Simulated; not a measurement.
# Simulated STM of Cu(100)-c(2x2)-Si surface alloy, part 3 of 3

Wanted: filled- and empty-state images of Cu(100)-c(2x2)-Si surface alloy.

Plane-wave DFT, PBE, built-in PAW (the session's first sound run).

So far, work function, upper face (eV): step 2 (relaxing the slab) 4.70; step 3 (images and spectra) 4.69.

## (4) The same run with other settings

Level of this step: plane-wave DFT, PBE, built-in PAW; Tersoff-Hamann images.

A run with a changed input: it repeats the earlier run that gave the images with kpoints.mp_grid.grid from [16, 16, 1] to [4, 4, 1]; its output block differs too.

Contents of input.yaml:

```yaml
crystal:
  lattice:
    - [3.61, 0.0, 0.0]
    - [0.0, 3.61, 0.0]
    - [0.0, 0.0, 22.715]
  atoms:
    - { symbol: Cu, position: [0.0, 0.5, 0.3742020691] }
    - { symbol: Cu, position: [0.5, 0.0, 0.3742020691] }
    - { symbol: Cu, position: [0.0, 0.0, 0.4536649791] }
    - { symbol: Cu, position: [0.5, 0.5, 0.4536649791] }
    - { symbol: Cu, position: [0.0, 0.5, 0.535139354] }
    - { symbol: Cu, position: [0.5, 0.0, 0.535139354] }
    - { symbol: Cu, position: [0.0, 0.0, 0.6169432832] }
    - { symbol: Si, position: [0.5, 0.5, 0.6120752348] }
kpoints:
  mp_grid: { grid: [4, 4, 1] }
hamiltonian:
  xc: pbe
scf:
  occupations: { method: fermi_dirac, width: 0.05 }
  convergence: { dr2_threshold: 1.0e-09 }
  n_extra_bands: 18
efield:
  axis: 3
  dipole_correction: true
  ramp_position: 0.97
  ramp_width: 0.06
output:
  band_densities: [{ e_range: [-0.5, 0] }, { e_range: [0, 0.5] }]
  write_potential: true
  write_density: true
  volumetric_format: npy
```

Command:

```
> dft run input.yaml --threads 4 --pin off --max-ram 6144MiB --backend cpu --events-out ev --progress --plain --runs-dir out
```

Numbers of over 12 decimals in the logs are rounded to 6 here.

Log:

```text
[...]
Crystal: 8 atoms, lattice volume = 296.024 Å³
Basis set: ecut = 420 eV, 5755 PW (Γ)
Bands: 87, of which v1, the nominal top of the filled ones, is band 69 counted from 1 (68 counted from 0)
Symmetry: 8 space group operations
[...]
k-points: 6 of 16
[...]
SCF iter   1: F=—  HF=-47009.968755 eV  |F-HF|=—  |Δ(HF+E_count)|=         —  Δρ=4.40e-3  dr2=2.67e-1  ethr=1.77e-3  p=-0.012 e·Å  D=-7.64e-3 V/Å  ΔV_dip=0.17 eV  dr2_dipole=8.66e-2  V_vac-E_F(+/−)=4.66/4.49 eV  ⟨swp⟩=8.8  Hψ=2496  notcnv=0  defer=16
[...]
SCF iter  14: F=-47009.963043 eV  HF=-47009.963043 eV  |F-HF|=3.30e-9  |Δ(HF+E_count)|=   9.17e-9  Δρ=3.42e-7  dr2=2.70e-10  ethr=1.00e-12  p=-0.012 e·Å  D=-7.39e-3 V/Å  ΔV_dip=0.17 eV  dr2_dipole=2.76e-12  V_vac-E_F(+/−)=4.79/4.63 eV  ⟨swp⟩=13.3  Hψ=2160  notcnv=0
SCF 1 converged in 14 iterations: F = -47009.963043 eV  dr2 = 2.70e-10
[...]
SCF converged after 14 iterations
Free energy (F): -47009.963043 eV
[...]
Internal energy: -47009.936133 eV  (E = F + TS)
E sigma→0 (E₀):  -47009.949588 eV
Entropy (-TS):   -0.026910 eV (-3.364 meV/atom)
Fermi energy:    2.094354 eV
Dipole field:    D = -0.007393 V/Å  (p = -0.012094 e·Å, saw-weighted, corrected)
Work function:   Φ+ = 4.7930 eV   Φ− = 4.6251 eV
[...]
--- Band table (eV; the first three rows and the last of 6) ---
  k-point 0: bands = [... 65 lower, 0.7423, 1.1331, 2.5756, 2.5756, 2.5855, 5.4682, 5.4682, 5.7626, ... 14 higher]
  k-point 1: bands = [... 65 lower, 0.7276, 0.7311, 1.5885, 2.4359, 3.6726, 3.8051, 4.5730, 6.6504, ... 14 higher]
  k-point 2: bands = [... 65 lower, 0.5509, 0.6607, 1.5104, 1.8238, 3.4022, 4.0255, 5.4004, 6.1638, ... 14 higher]
  k-point 5: bands = [... 65 lower, 0.6135, 0.7098, 1.5112, 1.7715, 1.7715, 2.1249, 2.1351, 4.0026, ... 14 higher]
--- Band densities, each state counted as filled ---
  window                                       electrons  max residual (eV)  cut levels
  e_range: [-0.5, 0]                            1.000000             1.4e-6           0
  e_range: [0, 0.5]                             2.125000             1.1e-4           0
```

Elapsed: 4.2 s, on 4 threads of Intel Xeon Platinum 8488C (Sapphire Rapids), shared host; peak memory 0.82 GiB; 15 s of CPU time.

```tsv
quantity	this run	earlier run	difference
work function, upper face (eV)	4.793	4.695	0.098
work function, lower face (eV)	4.625	4.506	0.12
dipole along the normal (e·Å)	-0.01209	-0.01361	0.0015
decay constant at -0.5 V (Å⁻¹)	1.403	1.220	0.18
decay constant at +0.5 V (Å⁻¹)	1.145	1.213	-0.068
corrugation at +0.5 V, setpoint from 3 Å (Å)	0.1852	0.2314	-0.046
```

What moves beyond 0.01 in its unit (for the dipole 0.5 % and 5e-5 e·Å, for corrugations under 0.1 Å a tenth of their size): dipole along the normal (+0.00152 e·Å), decay constant at -0.5 V (+0.183 Å⁻¹), work function, lower face (+0.119 eV), work function, upper face (+0.0984 eV) and decay constant at +0.5 V (-0.0678 Å⁻¹), among others.

The change shows in the results, which are not taken further.

## (5) The same run with other settings

Another changed input: it repeats the earlier run that gave the images with scf.occupations.method from fermi_dirac to cold and scf.occupations.width from 0.05 to 0.2; its output block differs too.

Edit input.yaml of step 4 so:

```diff
@@ -15,3 +15,3 @@
 kpoints:
-  mp_grid: { grid: [4, 4, 1] }
+  mp_grid: { grid: [16, 16, 1] }
 hamiltonian:
@@ -19,3 +19,3 @@
 scf:
-  occupations: { method: fermi_dirac, width: 0.05 }
+  occupations: { method: cold, width: 0.2 }
   convergence: { dr2_threshold: 1.0e-09 }
```

Log:

```text
[...]
Crystal: 8 atoms, lattice volume = 296.024 Å³
Basis set: ecut = 420 eV, 5755 PW (Γ)
Bands: 87, of which v1, the nominal top of the filled ones, is band 69 counted from 1 (68 counted from 0)
Symmetry: 8 space group operations
[...]
k-points: 45 of 256
[...]
SCF iter   1: F=—  HF=-47009.923544 eV  |F-HF|=—  |Δ(HF+E_count)|=         —  Δρ=3.44e-3  dr2=1.30e-1  ethr=1.77e-3  p=-0.012 e·Å  D=-7.64e-3 V/Å  ΔV_dip=0.17 eV  dr2_dipole=4.01e-2  V_vac-E_F(+/−)=4.58/4.40 eV  ⟨swp⟩=9.4  Hψ=18847  notcnv=0  defer=45
[...]
SCF iter  12: F=-47009.931371 eV  HF=-47009.931371 eV  |F-HF|=7.97e-9  |Δ(HF+E_count)|=   2.03e-8  S|Δr|=    0.00e0  Δρ=5.39e-7  dr2=8.65e-10  ethr=1.00e-12  p=-0.014 e·Å  D=-8.30e-3 V/Å  ΔV_dip=0.19 eV  dr2_dipole=7.88e-12  V_vac-E_F(+/−)=4.69/4.50 eV  ⟨swp⟩=13.5  Hψ=18711  notcnv=0
[...]
SCF 1 converged in 12 iterations: F = -47009.931371 eV  dr2 = 8.65e-10
[...]
SCF converged after 12 iterations
Stability not checked: this state was not tested for a lower state beside it, because cold or Methfessel-Paxton smearing, or corrected tetrahedra, fill the levels in a way that the test cannot read (fill_not_monotonic; see scf.lower_state_search)
Free energy (F): -47009.931371 eV
[...]
Internal energy: -47009.931397 eV  (E = F + TS)
E sigma→0 (E₀):  -47009.931380 eV
Entropy (-TS):   0.000026 eV (0.003 meV/atom)
Fermi energy:    2.185413 eV
Dipole field:    D = -0.008298 V/Å  (p = -0.013575 e·Å, saw-weighted, corrected)
Work function:   Φ+ = 4.6904 eV   Φ− = 4.5018 eV
[...]
--- Band table (eV; the first three rows and the last of 45) ---
  k-point 0: bands = [... 65 lower, 0.7404, 1.1277, 2.5924, 2.6566, 2.6566, 5.5124, 5.5124, 5.8295, ... 14 higher]
  k-point 1: bands = [... 65 lower, 0.7338, 1.0898, 2.3699, 2.6926, 2.7416, 5.1000, 5.5966, 6.0409, ... 14 higher]
  k-point 2: bands = [... 65 lower, 0.9010, 0.9919, 1.7736, 2.9613, 2.9772, 4.2662, 5.8405, 6.2302, ... 14 higher]
  k-point 44: bands = [... 65 lower, 0.6436, 0.7400, 1.5839, 1.7982, 1.7982, 2.1429, 2.1462, 4.0484, ... 14 higher]
--- Band densities, each state counted as filled ---
  window                                       electrons  max residual (eV)  cut levels
  e_range: [-0.5, 0]                            1.546875             3.5e-6           0
  e_range: [0, 0.5]                             1.523438             2.7e-5           0
```

The job ended after 28 s (4 threads; peak memory 1.6 GiB).

```tsv
quantity	this run	earlier run	difference
work function, upper face (eV)	4.690	4.695	-0.0043
work function, lower face (eV)	4.502	4.506	-0.0039
dipole along the normal (e·Å)	-0.01358	-0.01361	3.5e-5
decay constant at -0.5 V (Å⁻¹)	1.213	1.220	-0.0066
corrugation at -0.5 V, setpoint from 3 Å (Å)	0.1153	0.1179	-0.0026
decay constant at +0.5 V (Å⁻¹)	1.218	1.213	0.0054
corrugation at +0.5 V, setpoint from 3 Å (Å)	0.2498	0.2314	0.018
```

What moves beyond 0.01 in its unit (for the dipole 0.5 % and 5e-5 e·Å, for corrugations under 0.1 Å a tenth of their size): corrugation at +0.5 V, setpoint from 3 Å (+0.0183 Å).

The change shows in the results, which are not taken further.

## (6) Outcome

```json
{
  "work function": "4.69 eV",
  "filled states, sample bias -0.1 V, setpoint the mean density at 3 Å": "corrugation 0.17 Å, highest over Si",
  "filled states, sample bias -0.1 V, setpoint the mean density at 5 Å": "corrugation 0.026 Å, highest over Si",
  "filled states, sample bias -0.5 V, setpoint the mean density at 3 Å": "corrugation 0.12 Å, highest over Si",
  "filled states, sample bias -0.5 V, setpoint the mean density at 5 Å": "corrugation 0.036 Å, highest over Cu",
  "filled states, sample bias -1 V, setpoint the mean density at 3 Å": "corrugation 0.099 Å, highest over Si",
  "filled states, sample bias -1 V, setpoint the mean density at 5 Å": "corrugation 0.028 Å, highest over Cu",
  "empty states, sample bias +0.1 V, setpoint the mean density at 3 Å": "corrugation 0.13 Å, highest over Si",
  "empty states, sample bias +0.1 V, setpoint the mean density at 5 Å": "corrugation 0.021 Å, highest over Cu",
  "empty states, sample bias +0.5 V, setpoint the mean density at 3 Å": "corrugation 0.23 Å, highest over Si",
  "empty states, sample bias +0.5 V, setpoint the mean density at 5 Å": "corrugation 0.071 Å, highest over Si",
  "empty states, sample bias +1 V, setpoint the mean density at 3 Å": "corrugation 0.18 Å, highest over Si",
  "empty states, sample bias +1 V, setpoint the mean density at 5 Å": "corrugation 0.020 Å, highest over Cu"
}
```

What this shows: The bright spots lie over Si or, by bias and height, over Cu in the filled states and over Si or, by bias and height, over Cu in the empty states, with corrugations from 0.020 to 0.23 Å. Between 3 and 5 Å the density falls as exp(−2κz) with κ from 1.14 to 1.23 Å⁻¹, so the current drops by a factor of 9.9 to 12 per ångström. Windows of 0.1 eV or less hold few states of the mesh, so their images are sensitive to sampling. The Tersoff-Hamann model takes an s-wave tip and leaves out forces between tip and sample. The in-plane cell was held at the value typed in, not relaxed.

[Logs are printed without paths, hosts, clocks, repeated set-up lines and the standing remarks that a program may print on its own settings, such as how far it seeks lower states.]

[Hosts, paths, dates, database ids (printed as entryN), source tags and the programs' standing remarks are cut or masked in the printed files.]
